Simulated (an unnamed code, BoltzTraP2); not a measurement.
# LuGaN2 (invented, CuAu-ordered zincblende type): band edges, effective masses and transport, part 2 of 3

Aim: where do the bands of LuGaN2 (invented, CuAu-ordered zincblende type) have their extrema, how heavy are electrons and holes, and what Seebeck coefficient follows?

unnamed code; DFT PBEsol, scalar-relativistic, plane waves, PAW.

So far, gap on the ground-state mesh (eV): step 2 (a first look on a coarse mesh) 0.346; step 3 (relaxing cell and atoms) 1.02.

## Step 4: Relaxing the structure

Gaps and masses hang on the geometry, which is therefore relaxed at this level first.

Input file input.yaml:

```yaml
crystal:
  lattice:
    - [3.4008931274, 0.0, 0.0]
    - [0.0, 3.4008931274, 0.0]
    - [0.0, 0.0, 4.7662740334]
  atoms:
    - { symbol: Ga, position: [0.0, 0.0, 0.0] }
    - { symbol: Lu, position: [0.5, 0.5, 0.5] }
    - { symbol: "N", position: [0.0, 0.5, 0.2224891962] }
    - { symbol: "N", position: [0.5, 0.0, 0.7775108038] }
kpoints:
  mp_grid: { grid: [8, 8, 6] }
hamiltonian:
  xc: pbesol
scf:
  occupations: { method: gaussian, width: 0.02 }
output:
  forces: true
  stress: true
  eigenvalues: true
  write_density: true
  write_potential: true
  elf: true
  volumetric_format: npy
relax:
  adjacent_minimum: "off"
  f_tol: 0.005
  max_steps: 80
  cell: { stress_tol: 0.05 }
```

The run is started by

```
$ dft run input.yaml --threads 2 --pin off --max-ram 5120MiB --backend cpu --events-out ev --progress --plain --runs-dir out
```

Numbers of over 12 decimals in the logs are rounded to 6 here.

The program printed:

```text
[...]
Crystal: 4 atoms, lattice volume = 55.127 Å³
Basis set: ecut = 420 eV, 1059 PW (Γ), exchange–correlation on 48×48×64 points (8 copies of the dense FFT grid, shifted against one another)
Bands: 29, of which v1, the nominal top of the filled ones, is band 24 counted from 1 (23 counted from 0)
Symmetry: 8 space group operations
[...]
k-points: 60 of 384 (time reversal used)
[...]
SCF iter   1: F=—  HF=-19115.454921 eV  |F-HF|=—  |Δ(HF+E_count)|=         —  Δρ=1.25e-2  dr2=8.92e-2  ethr=1.77e-3  ⟨swp⟩=6.0  Hψ=8795  notcnv=0
[...]
SCF iter   9: F=-19115.428870 eV  HF=-19115.428870 eV  |F-HF|=2.29e-8  |Δ(HF+E_count)|=   6.48e-8  Δρ=1.53e-5  dr2=6.71e-8  ethr=2.08e-10  ⟨swp⟩=17.4  Hψ=18460  notcnv=0
SCF 1 converged in 9 iterations: F = -19115.428870 eV  dr2 = 6.71e-8
  Residual-converged pass: ⟨swp⟩=1.0  Hψ=1981  notcnv=0  max |occ|·‖R‖ = 7.1e-9 eV (tolerance 1.0e-8 eV)  dr2=6.71e-8  dr2_onsite=3.16e-8  max |Δocc| = 4.1e-293
[...]
relax step   1: F+E_penalty+E_count = -19115.42887020 eV  Δ(F+E_penalty+E_count) = +0.000e0 eV  max|allowed force component| = 4.325e-2 eV/Å  Δτ_max = 0.0000 Å  P = +0.178 GPa  Ω = 55.127 Å³  (9 SCF iters, dr2 threshold 1.00e-7 eV, accepted)
Crystal: 4 atoms, lattice volume = 55.199 Å³
[...]
SCF iter   5: F=-19115.428784 eV  HF=-19115.428784 eV  |F-HF|=1.05e-8  |Δ(HF+E_count)|=   1.23e-7  Δρ=1.09e-5  dr2=5.81e-8  ethr=2.60e-10  ⟨swp⟩=13.4  Hψ=19662  notcnv=0
SCF 2 converged in 5 iterations: F = -19115.428784 eV  dr2 = 5.81e-8
relax step   2: F+E_penalty+E_count = -19115.42878424 eV  Δ(F+E_penalty+E_count) = +8.596e-5 eV  max|allowed force component| = 2.164e-3 eV/Å  Δτ_max = 0.0020 Å  P = -0.062 GPa  Ω = 55.199 Å³  energy of the carried Pulay correction = -1.984e-4 eV  (5 SCF iters, dr2 threshold 1.25e-7 eV, accepted)
Crystal: 4 atoms, lattice volume = 55.180 Å³
[...]
SCF iter   4: F=-19115.428839 eV  HF=-19115.428839 eV  |F-HF|=2.78e-9  |Δ(HF+E_count)|=   2.23e-8  Δρ=1.98e-6  dr2=2.09e-9  ethr=2.29e-11  ⟨swp⟩=9.3  Hψ=16307  notcnv=0
SCF 3 converged in 4 iterations: F = -19115.428839 eV  dr2 = 2.09e-9
relax step   3: F+E_penalty+E_count = -19115.42883907 eV  Δ(F+E_penalty+E_count) = -5.483e-5 eV  max|allowed force component| = 9.190e-4 eV/Å  Δτ_max = 0.0001 Å  P = -0.009 GPa  Ω = 55.180 Å³  energy of the carried Pulay correction = -1.479e-4 eV  (4 SCF iters, dr2 threshold 1.10e-8 eV, accepted)
[...]
SCF iter   6: F=-19115.428958 eV  HF=-19115.428958 eV  |F-HF|=0.00e0  |Δ(HF+E_count)|=  3.64e-12  Δρ=1.94e-7  dr2=1.09e-11  ethr=1.00e-12  ⟨swp⟩=8.1  Hψ=11613  notcnv=0
SCF 4 converged in 6 iterations: F = -19115.428958 eV  dr2 = 1.09e-11
relax step   4: F+E_penalty+E_count = -19115.42895832 eV  Δ(F+E_penalty+E_count) = -1.192e-4 eV  max|allowed force component| = 9.023e-4 eV/Å  Δτ_max = 0.0000 Å  P = -0.005 GPa  Ω = 55.180 Å³  stress off target by 7.71e-3 GPa  SCF on the basis re-selected at this cell (its energy is not comparable with the rows above)  (6 SCF iters)
basis re-selected at this cell: Δ(F+E_penalty+E_count) = -1.192e-4 eV, ΔP = +0.004 GPa vs the last step (what re-selecting the basis moved, of the pressure what is left beyond the Pulay correction that the steps carried, after the strain that the cell walked since its last selection, with what the two solves' SCF thresholds leave and, on support functions, any second-order correction that the steps lacked; it is no m [...]
SCF converged after 6 iterations
Free energy (F): -19115.428958 eV
[...]
Internal energy: -19115.428958 eV  (E = F + TS)
E sigma→0 (E₀):  -19115.428958 eV
Fermi energy:    11.902870 eV
[...]
--- Forces (eV/Å), atoms counted from 1 ---
  atom   1  Ga    -0.00000000     0.00000000    -0.00000000
  atom   2  Lu    -0.00000000     0.00000000    -0.00000000
  atom   3  N      0.00000000     0.00000000    -0.00090233
  atom   4  N      0.00000000    -0.00000000     0.00090233
  max |Σ_I F_I| component: 1.94e-16 eV/Å
--- Stress (GPa, compression-positive) ---
       -0.007711      -0.000000       0.000000
       -0.000000      -0.007711      -0.000000
        0.000000      -0.000000      -0.000767
  P = ⅓ Tr σ = -0.0054 GPa (-0.054 kbar)
--- Band table (eV; the first three rows and the last of 60) ---
  k-point 0: bands = [... 20 lower, 9.7494, 10.0757, 10.3639, 10.3639, 12.4089, 13.5500, 16.7941, 18.6655, ... 1 higher]
  k-point 1: bands = [... 20 lower, 9.4933, 9.7580, 10.6884, 10.6884, 12.9473, 13.8956, 16.9158, 18.6733, ... 1 higher]
  k-point 2: bands = [... 20 lower, 9.2265, 9.2532, 11.1021, 11.1021, 14.1275, 14.7197, 16.8246, 18.2802, ... 1 higher]
  k-point 59: bands = [... 20 lower, 9.7855, 9.7855, 10.0049, 10.0388, 14.7929, 14.7929, 16.4595, 19.0002, ... 1 higher]
--- Relaxed structure (3 steps of the walk, 3 accepted, 1 SCFs on fresh bases) ---
[...]
cell:  # Å, volume = 55.1805 Å³
    - [3.401515, 0, 0]
    - [0, 3.401515, 0.0]
    - [0, 0.0, 4.769149]
  atoms:
    - { symbol: Ga, position: [0, 0, 0] }
    - { symbol: Lu, position: [0.5, 0.5, 0.500000] }
    - { symbol: N, position: [0, 0.5, 0.222084] }
    - { symbol: N, position: [0.5, 0, 0.777916] }
```

It took 33 s on 2 threads of AMD EPYC 7R43, shared host; peak memory 0.42 GiB; 60 s of CPU time.

Little changed from the start: no atom moved by 0.005 Å and no cell edge by 0.1 %.

Numbers from this step:

| Property | Result |
| --- | --- |
| free energy | -19115.4290 eV |
| pressure | -0.005396 GPa |
| energy per atom | -4778.8572 eV |
| volume per atom | 13.80 Å³ |
| gap on the ground-state mesh | 1.012 eV |
| direct gap on the ground-state mesh | 2.045 eV |

Valence density in the ac plane at fractional y = 0.000, with atoms of Ga and N within 0.2 Å of it. It is the smooth field of the valence electrons, not physical close to the nuclei.

Ten steps, logarithmic in the rise over the least value, from '0' (0 e/Å³) to '9' (45 e/Å³), each cell a mean:
```
87421111111257
54212233321235
22112344432112
11112344432111
00012344432100
00011334321000
00001222211000
00000111110000
00000000000000
00000000000000
00000000000000
00000000000000
00000000000000
00000000000000
00000000000000
21100000000011
54210000000124
87410000001247
98521000001268
```
Columns run along a (3.4 Å), rows up along c (4.8 Å). Atoms in or near the plane, at fractional coordinates: Ga at (0.00, 0.00), N at (0.50, 0.78).

ELF in the ac plane at fractional y = 0.000, with atoms of Ga and N within 0.2 Å of it. It is the smooth field of the valence electrons, not physical close to the nuclei.

Values, 19 rows by 14 columns, each cell a mean:
```
0.03 0.03 0.11 0.23 0.40 0.62 0.72 0.74 0.72 0.59 0.34 0.20 0.09 0.03
0.07 0.10 0.18 0.32 0.60 0.77 0.77 0.75 0.78 0.76 0.52 0.27 0.16 0.09
0.17 0.19 0.24 0.46 0.74 0.76 0.59 0.46 0.63 0.78 0.69 0.39 0.23 0.18
0.19 0.20 0.31 0.59 0.76 0.65 0.28 0.10 0.36 0.69 0.74 0.52 0.28 0.20
0.16 0.21 0.37 0.61 0.74 0.66 0.38 0.23 0.44 0.69 0.72 0.56 0.33 0.19
0.12 0.18 0.33 0.56 0.72 0.76 0.70 0.66 0.72 0.76 0.69 0.50 0.30 0.16
0.08 0.13 0.26 0.48 0.67 0.78 0.82 0.83 0.81 0.76 0.63 0.43 0.23 0.11
0.06 0.09 0.17 0.35 0.55 0.68 0.75 0.77 0.74 0.66 0.51 0.30 0.15 0.08
0.05 0.06 0.10 0.20 0.34 0.46 0.53 0.55 0.52 0.44 0.30 0.17 0.09 0.06
0.05 0.05 0.07 0.11 0.17 0.23 0.28 0.30 0.28 0.22 0.15 0.09 0.06 0.05
0.05 0.05 0.06 0.07 0.09 0.11 0.13 0.14 0.13 0.11 0.08 0.06 0.05 0.05
0.07 0.07 0.07 0.06 0.06 0.06 0.07 0.07 0.06 0.06 0.06 0.06 0.07 0.07
0.11 0.11 0.10 0.08 0.07 0.06 0.05 0.05 0.05 0.06 0.07 0.09 0.10 0.11
0.15 0.15 0.14 0.12 0.09 0.07 0.05 0.05 0.05 0.07 0.10 0.13 0.15 0.15
0.18 0.17 0.17 0.16 0.13 0.09 0.06 0.05 0.07 0.10 0.14 0.17 0.17 0.18
0.19 0.20 0.21 0.19 0.16 0.12 0.09 0.07 0.09 0.13 0.17 0.19 0.21 0.20
0.09 0.13 0.19 0.21 0.18 0.16 0.14 0.13 0.14 0.17 0.19 0.21 0.18 0.11
0.03 0.04 0.12 0.21 0.20 0.23 0.26 0.27 0.26 0.22 0.20 0.20 0.10 0.04
0.30 0.03 0.08 0.20 0.25 0.37 0.48 0.50 0.46 0.34 0.23 0.18 0.06 0.03
```
Columns run along a (3.4 Å), rows up along c (4.8 Å). Atoms in or near the plane, at fractional coordinates: Ga at (0.00, 0.00), N at (0.50, 0.78).

Electrostatic potential energy in the ac plane at fractional y = 0.000, with atoms of Ga and N within 0.2 Å of it. With pseudopotentials it is smooth inside the atoms' cores, unlike the true potential.

Ten even steps from '_' (-39 eV) to '@' (15 eV), each cell a mean:
```
++++++**%%@@@@%%@@@@##++++++
++++++##%%##++==**##%%**++++
++**##%%##==..__..++%%##**++
##%%%%%%##::______--##@@%%##
@@@@@@@@##::______--%%@@@@@@
@@@@@@@@%%++::..--**@@@@@@@@
@@@@@@@@@@%%##**##@@@@@@@@@@
@@@@@@@@@@@@@@@@@@@@@@@@@@@@
@@@@@@@@@@@@@@@@@@@@@@@@@@@@
@@@@@@@@@@@@@@@@@@@@@@@@@@@@
@@@@@@@@@@@@@@@@@@@@@@@@@@@@
@@@@@@@@@@@@@@@@@@@@@@@@@@@@
@@@@@@@@@@@@@@@@@@@@@@@@@@@@
@@@@@@@@@@@@@@@@@@@@@@@@@@@@
%%%%%%@@@@@@@@@@@@@@@@@@%%%%
++**##%%@@@@@@@@@@@@@@%%##**
++++++##%%@@@@@@@@@@%%**++++
++++++**%%@@@@@@@@@@##++++++
++++++++%%@@@@@@@@@@##++++++
```
Columns run along a (3.4 Å; values clipped at the 3rd and 97th percentile), rows up along c (4.8 Å). Atoms in or near the plane, at fractional coordinates: Ga at (0.00, 0.00), N at (0.50, 0.78).

## Step 5: Tight relaxation

The runs that follow take small differences, which need a base closer to rest than an ordinary relaxation gives.

input.yaml, the sections that differ from step 4:

```yaml
crystal:
  lattice:
    - [3.401514596, 0.0, 0.0]
    - [0.0, 3.401514596, 0.0]
    - [0.0, 0.0, 4.7691485068]
  atoms:
    - { symbol: Ga, position: [0.0, 0.0, 0.0] }
    - { symbol: Lu, position: [0.5, 0.5, 0.5] }
    - { symbol: "N", position: [0.0, 0.5, 0.2220842965] }
    - { symbol: "N", position: [0.5, 0.0, 0.7779157035] }
scf:
  occupations: { method: fixed }
relax:
  adjacent_minimum: "off"
  f_tol: 0.001
  max_steps: 60
  cell: { stress_tol: 0.01 }
# kpoints, hamiltonian, output: as in step 4
```

The program printed:

```text
[...]
Crystal: 4 atoms, lattice volume = 55.180 Å³
Basis set: ecut = 420 eV, 1059 PW (Γ), exchange–correlation on 48×48×64 points (8 copies of the dense FFT grid, shifted against one another)
Bands: 29, of which v1, the nominal top of the filled ones, is band 24 counted from 1 (23 counted from 0)
Symmetry: 8 space group operations
[...]
k-points: 60 of 384 (time reversal used)
[...]
SCF iter   1: F=—  HF=-19115.455037 eV  |F-HF|=—  |Δ(HF+E_count)|=         —  Δρ=1.25e-2  dr2=8.94e-2  ethr=1.77e-3  ⟨swp⟩=5.0  Hψ=7295  notcnv=0  defer=153
[...]
SCF iter   9: F=-19115.428958 eV  HF=-19115.428958 eV  |F-HF|=2.12e-8  |Δ(HF+E_count)|=   6.24e-8  Δρ=1.54e-5  dr2=6.86e-8  ethr=2.08e-10  ⟨swp⟩=18.4  Hψ=19764  notcnv=0
SCF 1 converged in 9 iterations: F = -19115.428958 eV  dr2 = 6.86e-8
[...]
relax step   1: F+E_penalty+E_count = -19115.42895830 eV  Δ(F+E_penalty+E_count) = +0.000e0 eV  max|allowed force component| = 8.616e-4 eV/Å  Δτ_max = 0.0000 Å  P = -0.006 GPa  Ω = 55.180 Å³  (9 SCF iters, dr2 threshold 1.00e-7 eV, accepted)
[...]
SCF iter   8: F=-19115.428958 eV  HF=-19115.428958 eV  |F-HF|=0.00e0  |Δ(HF+E_count)|=    0.00e0  Δρ=2.99e-8  dr2=2.94e-13  ethr=1.00e-12  ⟨swp⟩=15.0  Hψ=14739  notcnv=0
SCF 2 converged in 8 iterations: F = -19115.428958 eV  dr2 = 2.94e-13
relax step   2: F+E_penalty+E_count = -19115.42895832 eV  Δ(F+E_penalty+E_count) = -1.651e-8 eV  max|allowed force component| = 9.026e-4 eV/Å  Δτ_max = 0.0000 Å  P = -0.005 GPa  Ω = 55.180 Å³  stress off target by 7.71e-3 GPa  SCF on the basis re-selected at this cell (its energy is not comparable with the rows above)  (8 SCF iters)
[...]
SCF converged after 8 iterations
Free energy (F): -19115.428958 eV
[...]
Internal energy: -19115.428958 eV  (E = F + TS)
E sigma→0 (E₀):  -19115.428958 eV
Fermi energy:    11.396880 eV
[...]
--- Forces (eV/Å), atoms counted from 1 ---
  atom   1  Ga    -0.00000000     0.00000000     0.00000000
  atom   2  Lu    -0.00000000     0.00000000     0.00000000
  atom   3  N     -0.00000000     0.00000000    -0.00090259
  atom   4  N      0.00000000     0.00000000     0.00090259
  max |Σ_I F_I| component: 1.25e-16 eV/Å
--- Stress (GPa, compression-positive) ---
       -0.007708       0.000000       0.000000
        0.000000      -0.007708       0.000000
       -0.000000       0.000000      -0.000763
  P = ⅓ Tr σ = -0.0054 GPa (-0.054 kbar)
--- Band table (eV; the first three rows and the last of 60) ---
  k-point 0: bands = [... 20 lower, 9.7494, 10.0757, 10.3639, 10.3639, 12.4089, 13.5500, 16.7941, 18.6655, ... 1 higher]
  k-point 1: bands = [... 20 lower, 9.4933, 9.7580, 10.6884, 10.6884, 12.9473, 13.8956, 16.9158, 18.6733, ... 1 higher]
  k-point 2: bands = [... 20 lower, 9.2265, 9.2532, 11.1021, 11.1021, 14.1275, 14.7197, 16.8246, 18.2802, ... 1 higher]
  k-point 59: bands = [... 20 lower, 9.7855, 9.7855, 10.0049, 10.0388, 14.7929, 14.7929, 16.4595, 19.0002, ... 1 higher]
--- Relaxed structure (1 steps of the walk, 1 accepted, 1 SCFs on fresh bases) ---
[...]
cell:  # Å, volume = 55.1805 Å³
    - [3.401514596, 0.0, 0.0]
    - [0.0, 3.401514596, 0.0]
    - [0.0, 0.0, 4.7691485068]
  atoms:
    - { symbol: Ga, position: [0.0, 0.0, 0.0] }
    - { symbol: Lu, position: [0.5, 0.5, 0.500000] }
    - { symbol: N, position: [0.0, 0.5, 0.222084] }
    - { symbol: N, position: [0.5, 0.0, 0.777916] }
```

Run time: 19 s. Hardware: 2 threads; peak memory 0.41 GiB; 36 s of CPU time.

Little changed from the start: no atom moved by 0.005 Å and no cell edge by 0.1 %.

Numbers from this step:

| Item | Value |
| --- | --- |
| pressure | -0.005393 GPa |

ELF in the ac plane at fractional y = 0.000, with atoms of Ga and N within 0.2 Å of it. It is the smooth field of the valence electrons, not physical close to the nuclei.

Ten even steps from '0' (0.03) to '9' (0.83), each cell a mean:
```
00024788873200
00137998996310
12258965798421
12379730488632
12478742588632
11368987898531
01258999997421
00146899875310
00023566653100
00001233321000
00000111100000
00000000000000
00000000000000
11110000000111
11111000001111
22211100011222
01221111111211
00122223222200
30022455532100
```
Columns run along a (3.4 Å), rows up along c (4.8 Å). Atoms in or near the plane, at fractional coordinates: Ga at (0.00, 0.00), N at (0.50, 0.78).

Valence density in the ac plane at fractional y = 0.000, with atoms of Ga and N within 0.2 Å of it. It is the smooth field of the valence electrons, not physical close to the nuclei.

Ten steps, logarithmic in the rise over the least value, from '0' (0 e/Å³) to '9' (45 e/Å³), each cell a mean:
```
87421111111257
54212233321235
22112344432112
11112344432111
00012344432100
00011334321000
00001222211000
00000111110000
00000000000000
00000000000000
00000000000000
00000000000000
00000000000000
00000000000000
00000000000000
21100000000011
54210000000124
87410000001247
98521000001268
```
Columns run along a (3.4 Å), rows up along c (4.8 Å). Atoms in or near the plane, at fractional coordinates: Ga at (0.00, 0.00), N at (0.50, 0.78).

Electrostatic potential energy in the ac plane at fractional y = 0.000, with atoms of Ga and N within 0.2 Å of it. With pseudopotentials it is smooth inside the atoms' cores, unlike the true potential.

Values in eV, 19 rows by 14 columns, each cell a mean:
```
 -9 -10 -10  -5   6  10  10   9  10  10   3  -7 -10 -10
-11 -10  -8  -1   6   2  -8 -13  -6   4   6  -3  -9 -11
 -8  -6  -1   5   3 -15 -32 -35 -29 -11   6   4  -2  -7
  3   5   8  10  -1 -27 -39 -39 -39 -22   4  10   7   4
 11  12  13  12   2 -24 -38 -39 -37 -19   6  13  12  12
 14  14  14  14   9  -7 -25 -30 -22  -4  11  14  14  14
 15  15  15  15  13   8   1  -3   2  10  14  15  15  15
 15  15  15  15  14  13  12  12  12  13  14  15  15  15
 15  15  15  14  14  14  13  13  13  14  14  15  15  15
 15  15  15  14  13  13  13  12  13  13  14  14  15  15
 15  15  15  14  13  13  12  12  12  13  13  14  15  15
 15  15  14  14  13  13  12  12  12  13  13  14  14  15
 14  14  14  14  13  13  13  13  13  13  14  14  14  14
 12  12  12  13  13  13  13  13  13  13  13  13  12  12
  6   7   9  11  13  13  14  14  14  13  12  11   9   7
 -7  -5   0   7  11  13  14  14  14  13  10   5  -1  -5
-11 -11  -8   0   9  12  14  15  14  12   7  -2  -9 -11
-10 -10 -11  -5   6  12  14  15  14  11   4  -7 -11 -10
 -8  -9 -11  -7   5  11  14  14  13  11   2  -9 -10  -9
```
Columns run along a (3.4 Å; values clipped at the 3rd and 97th percentile), rows up along c (4.8 Å). Atoms in or near the plane, at fractional coordinates: Ga at (0.00, 0.00), N at (0.50, 0.78).

## Step 6: Band mesh and path

A mesh of 18×18×12 points at fixed density shows where the extrema lie and feeds the interpolation.

input.yaml, the sections that differ from step 5:

```yaml
kpoints:
  mp_grid: { grid: [8, 8, 6] }
  band_path:
    path:
      - [[0.0, 0.0, 0.0], [0.0, 0.5, 0.0], [0.5, 0.5, 0.0], [0.0, 0.0, 0.0], [0.0, 0.0, 0.5], [0.0, 0.5, 0.5], [0.5, 0.5, 0.5], [0.0, 0.0, 0.5]]
      - [[0.0, 0.5, 0.0], [0.0, 0.5, 0.5]]
      - [[0.5, 0.5, 0.0], [0.5, 0.5, 0.5]]
    npoints: 8
scf:
  occupations: { method: gaussian, width: 0.01 }
  n_extra_bands: 10
output:
  eigenvalues: true
  boltztrap: { nscf_kmesh: [18, 18, 12] }
checkpoint:
  read: start.run
  write: ck
  compress: false
  write_wavefunctions: false
  write_every: 100000
# crystal, hamiltonian: as in step 5
# relax: removed
```

The program printed:

```text
Warning: checkpoint.read: basis.xc_grid differs: saved 2, current 1 (points along each axis for each point of the dense box; where the key is left out runs that use forces, runs that use the stress, dielectric runs by a finite field, finite-displacement phonons, runs of phonons.displacement_patterns under a GGA or a meta-GGA, phonons by method: dfpt, dielectric runs by the response, runs on support functions, runs on [...]
[...]
Crystal: 4 atoms, lattice volume = 55.180 Å³
Basis set: ecut = 420 eV, 1059 PW (Γ)
Bands: 34, of which v1, the nominal top of the filled ones, is band 24 counted from 1 (23 counted from 0)
Symmetry: 8 space group operations
[...]
k-points: 60 of 384 (time reversal used)
[...]
SCF iter   7: F=-19115.428956 eV  HF=-19115.428956 eV  |F-HF|=1.46e-11  |Δ(HF+E_count)|=  1.09e-11  Δρ=2.86e-7  dr2=2.25e-11  ethr=1.00e-12  ⟨swp⟩=1.9  Hψ=4798  notcnv=0
SCF 1 converged in 7 iterations: F = -19115.428956 eV  dr2 = 2.25e-11
[...]
NSCF: frozen V_eff on 75 k-points
[...]
SCF converged after 7 iterations
Free energy (F): -19115.428956 eV
[...]
Internal energy: -19115.428956 eV  (E = F + TS)
E sigma→0 (E₀):  -19115.428956 eV
Fermi energy:    11.902871 eV
[...]
--- Band table (eV; the first three rows and the last of 60) ---
  k-point 0: bands = [... 20 lower, 9.7494, 10.0757, 10.3639, 10.3639, 12.4089, 13.5500, 16.7941, 18.6655, ... 6 higher]
  k-point 1: bands = [... 20 lower, 9.4933, 9.7580, 10.6884, 10.6884, 12.9473, 13.8956, 16.9158, 18.6733, ... 6 higher]
  k-point 2: bands = [... 20 lower, 9.2265, 9.2532, 11.1021, 11.1021, 14.1275, 14.7197, 16.8246, 18.2802, ... 6 higher]
  k-point 59: bands = [... 20 lower, 9.7855, 9.7855, 10.0049, 10.0388, 14.7929, 14.7929, 16.4595, 19.0002, ... 6 higher]
```

It took 44 s on 2 threads; peak memory 0.59 GiB; 86 s of CPU time.

Electronic bands along the path, in eV, zero at the Fermi level of the run; v1 is the highest filled band, c1 the lowest empty one:

```tsv
point	v4	v3	v2	v1	c1	c2	c3	c4
Γ	-2.15	-1.83	-1.54	-1.54	0.51	1.65	4.89	6.76
halfway	-2.15	-2.09	-1.56	-1.41	1.78	3.43	5.54	6.00
X	-2.17	-1.90	-1.52	-1.27	3.55	4.12	4.88	5.69
halfway	-2.77	-1.90	-1.68	-0.76	2.59	3.38	3.77	6.55
M	-2.46	-2.40	-2.40	-0.51	2.17	2.93	2.93	7.41
halfway	-2.76	-2.15	-1.66	-0.92	2.92	3.15	4.58	5.64
Γ	-2.15	-1.83	-1.54	-1.54	0.51	1.65	4.89	6.76
halfway	-2.56	-2.41	-0.99	-0.99	1.59	2.37	5.05	6.78
Z	-2.77	-2.77	-0.63	-0.63	3.10	3.56	4.41	5.41
halfway	-2.48	-1.77	-1.14	-0.93	3.04	4.20	5.07	5.54
R	-1.98	-1.46	-1.40	-1.35	2.80	4.64	5.47	5.48
halfway	-2.81	-1.77	-1.62	-1.38	3.20	4.15	4.64	6.22
A	-2.12	-2.12	-1.90	-1.86	2.89	2.89	4.56	7.10
halfway	-2.70	-1.91	-1.46	-1.10	3.82	4.12	4.54	5.67
Z	-2.77	-2.77	-0.63	-0.63	3.10	3.56	4.41	5.41
jump to X	-2.17	-1.90	-1.52	-1.27	3.55	4.12	4.88	5.69
halfway	-2.08	-1.67	-1.44	-1.33	3.31	4.30	5.10	5.30
R	-1.98	-1.46	-1.40	-1.35	2.80	4.64	5.47	5.48
jump to M	-2.46	-2.40	-2.40	-0.51	2.17	2.93	2.93	7.41
halfway	-2.58	-2.26	-2.26	-0.92	2.91	2.91	3.29	7.35
A	-2.12	-2.12	-1.90	-1.86	2.89	2.89	4.56	7.10
```

On this path the gap is indirect, 1.01 eV, with the valence top at M and the conduction bottom at Γ. The least direct gap is 2.04 eV.

(Continued in part 3 of 3.)

[Launcher and loader lines and one remark on files are left out of these logs.]

[Logs are printed without paths, hosts, clocks, repeated set-up lines and the standing remarks that a program may print on its own settings, such as how far it seeks lower states.]

[Hosts, paths, dates, database ids (printed as entryN), source tags and the programs' standing remarks are cut or masked in the printed files.]
